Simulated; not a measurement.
# CsH (rocksalt (001) film, 2 layers): the gap up the ladder of methods

Aim: the gap of CsH (rocksalt (001) film, 2 layers) at several levels of theory on one structure, with the time that each takes.

Method: density functionals, hybrids and G0W0, plane waves, PAW.

## (1) Starting point

The cell holds 4 atoms: 2 Cs and 2 H. Its edges and angles: a = 4.509 Å, b = 4.509 Å, c = 29.300 Å, α = 90.0°, β = 90.0°, γ = 90.0°. It derives from CsH. Vacuum lies along c.

The structure was relaxed with LDA (ions only). The runs that relaxed it are not among those shown. Spin-orbit coupling is left out unless a step names it. The Coulomb interaction is cut off across the vacuum.

The logs state that the PAW files were generated under PBE.

## (2) LDA on the 4×4×1 mesh

Levels along a band path and on the mesh show where this functional puts the band edges.

This step: DFT, LDA, plane waves, PAW; PAW set soft_1.

input.yaml reads:

```yaml
crystal:
  lattice:
    - [4.5085128368, 0.0, 0.0]
    - [0.0, 4.5085128368, 0.0]
    - [0.0, 0.0, 29.3]
  atoms:
    - { symbol: Cs, position: [0.0, 0.0, 0.4478882943] }
    - { symbol: H, position: [0.5, 0.5, 0.4520930611] }
    - { symbol: Cs, position: [0.5, 0.5, 0.5521117057] }
    - { symbol: H, position: [0.0, 0.0, 0.5479069389] }
  periodic: [true, true, false]
kpoints:
  mp_grid: { grid: [4, 4, 1] }
  band_path:
    path: [[0, 0, 0], [0.5, 0, 0], [0.5, 0.5, 0], [0, 0.5, 0], [0, 0, 0]]
    npoints: 10
hamiltonian:
  xc: lda
  pseudopotentials: { kind: paw, paw: { folder: soft_1 }, xc_functional: pbe }
scf:
  occupations: { method: fermi_dirac, width: 0.02 }
  n_extra_bands: 5
output:
  eigenvalues: true
  forces: true
  stress: true
  write_density: true
  write_potential: true
  elf: true
  volumetric_format: npy
```

On the command line:

```sh
$ dft run input.yaml --threads 2 --pin off --max-ram 92160MiB --backend cuda --events-out ev --progress --plain --runs-dir out --devices 1 --max-vram 13GiB
```

Numbers of over 12 decimals in the logs are rounded to 6 here.

Log:

```text
scf.n_extra_bands = 5 over 10 filled bands (N_el = 20.0): the run solves 15 bands
GPUs: using 1 of 1 available (devices: 1).
Engine: dft, x86_64-unknown-linux-gnu
Pseudopotentials: kind: paw
Pseudopotential: Cs, paw, valence charge 9, recommended cutoff 420 eV (normal), soft_1/Cs.paw
Pseudopotential: H, paw, valence charge 1, recommended cutoff 420 eV (normal), soft_1/H.paw
Functional definition: SPW92
  exchange = slater_x
  correlation = pw_c
device memory: the entry about to start is reckoned to put 2.8 GiB on a device that reports 47.9 GiB free (of which the cap on the GPU budget leaves the run 13.0 GiB)
GPU FFT provider: cuFFT
GPU libraries: cuBLAS 13.8.2, cuFFT 12.4.0, cuSOLVER 12.3.4
Crystal: 4 atoms, lattice volume = 595.572 Å³
Basis set: ecut = 420 eV, 11681 PW (Γ)
Bands: 15, of which v1, the nominal top of the filled ones, is band 10 counted from 1 (9 counted from 0)
Symmetry: 16 space group operations
Space group: P4/nmm (ITA 129), of the structure as read, at distance tolerance 8.4e-5 Å
k-points: 6 of 16
Non-local potential: Cs, projectors of the file, l = 0: 3, l = 1: 2, l = 2: 2, l = 3: 2
Non-local potential: H, projectors of the file, l = 0: 2, l = 1: 1
PAW form: soft (Blöchl's): semilocal exchange-correlation on the pseudo side does not see the compensation charge
PAW frozen core: Cs, regenerated for the run's functional, and the local potential with it (the file was generated under x = pbe(κ = 0.804, μ = 0.219515), c = pbe(β = 0.066725))
PAW one-centre angular grid: Cs, 194 points (default); XC on 64 Gauss nodes
PAW one-centre angular grid: H, 110 points (default); XC on 64 Gauss nodes
Initial density: superposition of atomic densities (neutral atoms: chi_scale 0, normalization atom)
Initial wavefunctions: pseudopotential atomic-orbital guess
GPU buffer pool allocated for 204800 grid points (all kernels)
GPU transforms: local potential and band sums: pruned to the plane-wave sphere, on 32×32×200
Functional: x = slater, c = lda
SCF iter   1: F=—  HF=-11043.618140 eV  |F-HF|=—  |Δ(HF+E_count)|=         —  Δρ=1.99e-2  dr2=5.07e0  ethr=3.10e-3  ⟨swp⟩=15.0  Hψ=982  notcnv=0
preconditioner: auto → Resta (q_TF=auto, 1.550 Å⁻¹)  ε∞=1.3  [insulator: Δε(μ)=4.389 eV  Ē_g=10.451 eV  σ=0.020 eV  W_gap=1.00  n_scr=42 (ndim 8)  ℏωp=6.1 eV  f_vac=0.664  D(μ)=0.00/eV (n_scr^D=0)  ε∞_Penn≈1.3  vacuum switching on, ρ_ref=7.9e-3 e/Å³]
SCF iter   2: F=—  HF=-11041.709006 eV  |F-HF|=—  |Δ(HF+E_count)|=    1.91e0  Δρ=4.24e-3  dr2=2.82e-1  ethr=3.10e-3  ⟨swp⟩=3.5  Hψ=235  notcnv=0  defer=6
SCF iter   3: F=—  HF=-11041.641042 eV  |F-HF|=—  |Δ(HF+E_count)|=   6.80e-2  Δρ=2.10e-3  dr2=2.64e-2  ethr=1.41e-3  ⟨swp⟩=2.8  Hψ=183  notcnv=0  defer=6
SCF iter   4: F=—  HF=-11041.644130 eV  |F-HF|=—  |Δ(HF+E_count)|=   3.09e-3  Δρ=5.50e-4  dr2=3.55e-3  ethr=1.32e-4  ⟨swp⟩=4.2  Hψ=170  notcnv=0  defer=6
SCF iter   5: F=—  HF=-11041.644055 eV  |F-HF|=—  |Δ(HF+E_count)|=   7.42e-5  Δρ=7.78e-5  dr2=9.09e-5  ethr=1.78e-5  ⟨swp⟩=3.2  Hψ=175  notcnv=0  defer=6
SCF iter   6: F=—  HF=-11041.644072 eV  |F-HF|=—  |Δ(HF+E_count)|=   1.70e-5  Δρ=1.77e-5  dr2=2.56e-6  ethr=4.55e-7  ⟨swp⟩=3.0  Hψ=186  notcnv=0  defer=6
SCF iter   7: F=—  HF=-11041.644074 eV  |F-HF|=—  |Δ(HF+E_count)|=   1.69e-6  Δρ=3.09e-6  dr2=1.18e-7  ethr=1.28e-8  ⟨swp⟩=2.3  Hψ=144  notcnv=0  defer=6
SCF iter   8: F=-11041.644074 eV  HF=-11041.644074 eV  |F-HF|=3.05e-9  |Δ(HF+E_count)|=   1.44e-8  Δρ=5.03e-7  dr2=5.14e-9  ethr=5.00e-10  ⟨swp⟩=22.7  Hψ=1029  notcnv=0
SCF 1 converged in 8 iterations: F = -11041.644074 eV  dr2 = 5.14e-9
[...]
device memory: the entry about to start is reckoned to put 2.0 GiB on a device that reports 48.1 GiB free (of which the cap on the GPU budget leaves the run 13.0 GiB)
NSCF: frozen V_eff on 41 k-points
WARN: The output density's exchange-correlation potential varies sharply where the density is thin. Do not read a vacuum level from v_tot or v_xc, or from such a field of the output density. On a cell that repeats whose density bears no net charge and no dipole along the vacuum's axis use v_es (v_loc + v_h of the components); under efield.dipole_correction with no amplitude use v_es + v_field, which holds any externa [...]
SCF converged after 8 iterations
Free energy (F): -11041.644074 eV
Harris-Foulkes:  -11041.644074 eV  (|F-HF|=3.05e-9)
Internal energy: -11041.644074 eV  (E = F + TS)
E sigma→0 (E₀):  -11041.644074 eV
Fermi energy:    -2.118051 eV
--- Per-component energies (eV) ---
  E_band       = -253.950309
  E_kinetic    = 312.400895
  E_local      = -10276.663451  (includes V_loc(G=0)·N_el)
  E_nonlocal   = 51.040559
  E_hartree    = 4988.361860
  E_xc         = -372.661801
  E_vxc        = -297.186895  (∫ρ·V_xc dr)
  E_paw        = -9793.863411  (= ΣΔE_a)
  E_vpaw       = -20.259851  (= ΣTr[D̂ρ^β])
  E_aug_tail   = -0.001617  (compensation charges beyond the density's cutoff)
  E_ewald      = 4049.201772
  E_core_change = 0.541119  (= ΣΔE_core)
  E_smearing   = -0.000000  (= −TS)
  E_closure    = -0.000000  (closes the sum)
  Σ components = -11041.644074   (vs F -11041.644074, Δ=0.00e0)
--- Forces (eV/Å), atoms counted from 1 ---
  atom   1  Cs     0.00000000     0.00000000     0.00313372
  atom   2  H      0.00000000     0.00000000     0.00635170
  atom   3  Cs     0.00000000     0.00000000    -0.00313372
  atom   4  H      0.00000000     0.00000000    -0.00635170
  max |Σ_I F_I| component: 8.67e-19 eV/Å
--- 2D stress c σ (N/m, compression-positive) ---
       -1.119999       0.000000       0.000000
        0.000000      -1.119999       0.000000
        0.000000       0.000000       0.000000
  P = ½ c Tr σ = -1.1200 N/m
--- Band table (eV; the first three rows and the last of 6) ---
  k-point 0: bands = [... 6 lower, -11.2870, -11.2870, -4.6882, -4.2791, -0.8596 (-0.8604°), -0.5469 (-0.5501°), -0.0503 (-0.0502°), 0.4879, ... 1 higher]
  k-point 1: bands = [... 6 lower, -11.4141, -11.2902, -4.1396, -3.8355, -0.7475 (-0.7476°), -0.2031 (-0.2049°), 0.1842 (0.1809°), 0.4334, ... 1 higher]
  k-point 2: bands = [... 6 lower, -11.3302, -11.3302, -3.3996, -3.3996, -0.8036, -0.8036, 0.4412, 0.4412, ... 1 higher]
  k-point 5: bands = [... 6 lower, -11.6016, -11.6016, -4.1325, -4.1325, 0.1350, 0.1350, 1.4767, 1.4767, ... 1 higher]
  ° read free of the cell's end (the report's vacuum.weakly_bound_levels)
```

Elapsed: 9.9 s, on 1 × NVIDIA H100 80GB HBM3 (shared by 6 runs) with 2 threads of AMD EPYC 7R13 (Zen 3), shared host; peak memory 1 GiB.

The column dr2 measures how far the density is from self-consistency, as an energy; F and HF (Harris–Foulkes) agree once it is small.

Numbers from this step:

| Quantity | Value |
| --- | --- |
| filled bands | 10 |
| gap | 2.530 eV |
| valence top at | k = (0.450, 0.000, 0.000) |
| conduction bottom at | k = (0.450, 0.000, 0.000) |
| least direct gap | 2.530 eV |
| cell height | 29.30 Å |
| thickness between outer atoms | 3.054 Å |
| ionisation potential (top face) | 3.393 eV |
| electron affinity (top face) | 0.8626 eV |

Over mesh and path the gap is 2.530 eV, direct, at k = (0.450, 0.000, 0.000). On the 4×4×1 mesh alone the same run gives 2.540 eV, so that mesh misses an edge of LDA: 2.540 − 2.530 = +0.010 eV. The program's warnings for this run: xc potential rough in thin density.

## (3) LDA+SOC on the 4×4×1 mesh

This run has two-component orbitals with spin-orbit coupling.

This step: DFT, LDA with spin-orbit coupling, plane waves, PAW; PAW set soft_1.

input.yaml reads:

```yaml
crystal:
  lattice:
    - [4.5085128368, 0.0, 0.0]
    - [0.0, 4.5085128368, 0.0]
    - [0.0, 0.0, 29.3]
  atoms:
    - { symbol: Cs, position: [0.0, 0.0, 0.4478882943] }
    - { symbol: H, position: [0.5, 0.5, 0.4520930611] }
    - { symbol: Cs, position: [0.5, 0.5, 0.5521117057] }
    - { symbol: H, position: [0.0, 0.0, 0.5479069389] }
  periodic: [true, true, false]
kpoints:
  mp_grid: { grid: [4, 4, 1] }
  band_path:
    path:
      - [0.0, 0.0, 0.0]
      - [0.5, 0.0, 0.0]
      - [0.5, 0.5, 0.0]
      - [0.0, 0.5, 0.0]
      - [0.45, 0.0, 0.0]
    npoints: 1
hamiltonian:
  xc: lda
  pseudopotentials: { kind: paw_fr, paw: { folder: soft_1 }, xc_functional: pbe }
scf:
  occupations: { method: fixed }
  n_extra_bands: 10
magnetization:
  noncollinear: true
  spin_orbit: true
output:
  eigenvalues: true
  forces: true
  stress: true
```

Log:

```text
[...]
GPUs: using 1 of 1 available (devices: 1).
[...]
non-collinear run that drives no moment, with spin-orbit: no starting moment large enough to seed its density (crystal.atoms[].spin), no starting occupations that ask for one, no magnetisation constraint and no magnetic field, so the semilocal B_xc is pinned to zero
[...]
GPU FFT provider: cuFFT
GPU libraries: cuBLAS 13.8.2, cuFFT 12.4.0, cuSOLVER 12.3.4
Crystal: 4 atoms, lattice volume = 595.572 Å³
Basis set: ecut = 420 eV, 11681 PW (Γ)
Bands: 30, of which v1, the nominal top of the filled ones, is band 20 counted from 1 (19 counted from 0)
Symmetry: 16 space group operations + 16 with time reversal
[...]
k-points: 6 of 16
Projection manifold: j_resolved (fully-relativistic pseudo-atomic orbitals)
[...]
atom   3  Cs     0.00000000     0.00000000    -0.00357024
  atom   4  H      0.00000000     0.00000000    -0.00693952
  max |Σ_I F_I| component: 8.67e-19 eV/Å
--- 2D stress c σ (N/m, compression-positive) ---
       -1.125619       0.000000       0.000000
        0.000000      -1.125619       0.000000
        0.000000       0.000000       0.000000
  P = ½ c Tr σ = -1.1256 N/m
--- Band table (eV; the first three rows and the last of 6) ---
  k-point 0: bands = [... 16 lower, -4.6893, -4.6893, -4.2811, -4.2811, -0.8623 (-0.8630°), -0.8623 (-0.8630°), -0.5504 (-0.5535°), -0.5504 (-0.5535°), ... 6 higher]
  k-point 1: bands = [... 16 lower, -4.1399, -4.1399, -3.8375, -3.8375, -0.7499 (-0.7500°), -0.7499 (-0.7500°), -0.2088 (-0.2105°), -0.2088 (-0.2105°), ... 6 higher]
  k-point 2: bands = [... 16 lower, -3.4011, -3.4011, -3.4011, -3.4011, -0.8050, -0.8050, -0.8050, -0.8050, ... 6 higher]
  k-point 5: bands = [... 16 lower, -4.1355, -4.1355, -4.1355, -4.1355, 0.1318, 0.1318, 0.1318, 0.1318, ... 6 higher]
  ° read free of the cell's end (the report's vacuum.weakly_bound_levels)
[key lines of the parts left out:]
SCF converged after 7 iterations
Magnetization: |M| = 0.0000 μB,  M = (+0.0000, +0.0000, +0.0000) μB
Free energy (F): -11049.850933 eV
Fermi energy:    -3.401139 eV
```

Elapsed: 7.8 s, on 1 × NVIDIA H100 80GB HBM3 (shared by 6 runs) with 2 threads; peak memory 1 GiB; 12 s of CPU time.

Numbers from this step:

```yaml
gap: 2.530 eV
valence_top_at: k = (0.450, 0.000, 0.000)
conduction_bottom_at: k = (0.450, 0.000, 0.000)
least_direct_gap: 2.530 eV
cell_height: 29.30 Å
thickness_between_outer_atoms: 3.054 Å
ionisation_potential_top_face: 3.394 eV
electron_affinity_top_face: 0.8640 eV
```

Over mesh and listed points the gap is 2.530 eV, direct, at k = (0.450, 0.000, 0.000). On the 4×4×1 mesh alone the same run gives 2.539 eV, so that mesh misses an edge of LDA+SOC: 2.539 − 2.530 = +0.009 eV. LDA+SOC against LDA: 2.530 − 2.530 = +0.000 eV, with the same mesh, set of files (read in its fully relativistic form for the spin-orbit run) and cutoff, and both edges at the same k points. The spin-orbit run sees mesh and listed points alone, so its gap is an upper bound: the coupling can move an edge off these points, and the change over the zone, its sign included where it is small, is not known.

## (4) HSE06 on the 4×4×1 mesh

HSE06 mixes in a quarter of exact exchange at short range.

This step: DFT, HSE06, plane waves, PAW; PAW set soft_1.

input.yaml, the sections that differ from step 3:

```yaml
hamiltonian:
  xc: hse06
  pseudopotentials: { kind: paw, paw: { folder: soft_1 } }
scf:
  occupations: { method: fixed }
  n_extra_bands: 5
output:
  eigenvalues: true
# crystal, kpoints: as in step 3
# magnetization: removed
```

Log:

```text
[...]
GPUs: using 1 of 1 available (devices: 1).
[...]
davidson cushion auto → on  (no smearing: the cushion is to keep the highest requested band from converging to the state above it; pin scf.eigensolver.cushion to override)
[...]
GPU FFT provider: cuFFT
GPU libraries: cuBLAS 13.8.2, cuFFT 12.4.0, cuSOLVER 12.3.4
Crystal: 4 atoms, lattice volume = 595.572 Å³
Basis set: ecut = 420 eV, 11681 PW (Γ)
[...]
k-point 0: bands = [... 6 lower, -12.1025, -12.1025, -5.0030, -4.6662, -0.5914, -0.3795, 0.5804, 0.6885, ... 1 higher]
  k-point 1: bands = [... 6 lower, -12.2295, -12.1060, -4.4624, -4.2221, -0.3199, 0.0121, 0.8173, 1.0984, ... 1 higher]
  k-point 2: bands = [... 6 lower, -12.1461, -12.1461, -3.7929, -3.7929, -0.0106, -0.0106, 0.9820, 0.9820, ... 1 higher]
  k-point 5: bands = [... 6 lower, -12.4141, -12.4141, -4.5402, -4.5402, 0.9948, 0.9948, 2.1119, 2.1119, ... 1 higher]
  the weakly bound empty levels are not read free of the cell's end (exact_exchange)
[key lines of the parts left out:]
Free energy (F): -11383.970753 eV
Fermi energy:    -3.792933 eV
```

It took 24 s on 1 × NVIDIA H100 80GB HBM3 (shared by 6 runs) with 2 threads; peak memory 1.3 GiB.

Numbers from this step:

| Item | Value |
| --- | --- |
| gap | 3.202 eV |
| valence top at | X |
| conduction bottom at | Γ |
| least direct gap | 3.695 eV |
| ionisation potential (top face) | 3.793 eV |
| electron affinity (top face) | 0.5913 eV |
| exact-exchange fraction | 0.25 |

Over mesh and listed points the gap is 3.202 eV, from k = (0.500, 0.000, 0.000) to k = Γ. The least direct gap found is 3.695 eV, at k = (0.450, 0.000, 0.000). HSE06 against LDA: 3.202 − 2.530 = +0.672 eV. Mesh, set of files and cutoff are the same, but the valence top and conduction bottom lie at other k points, so this need not be the shift of one pair of states.

(Part 1 of 2 ends here.)

[Paths, hosts, dates, memory and timing lines, banners, echoed tables and standing remarks are left out of the program output.]

[Logs are printed without paths, hosts, clocks, repeated set-up lines and the standing remarks that a program may print on its own settings, such as how far it seeks lower states.]

[Runs of the session that timed out or met a known fault of the program may be left out.]

[Cells called generated may have been cut or substituted from an entry of the Crystallography Open Database or the Materials Project.]

[Hosts, paths, dates, database ids (printed as entryN), source tags and the programs' standing remarks are cut or masked in the printed files.]
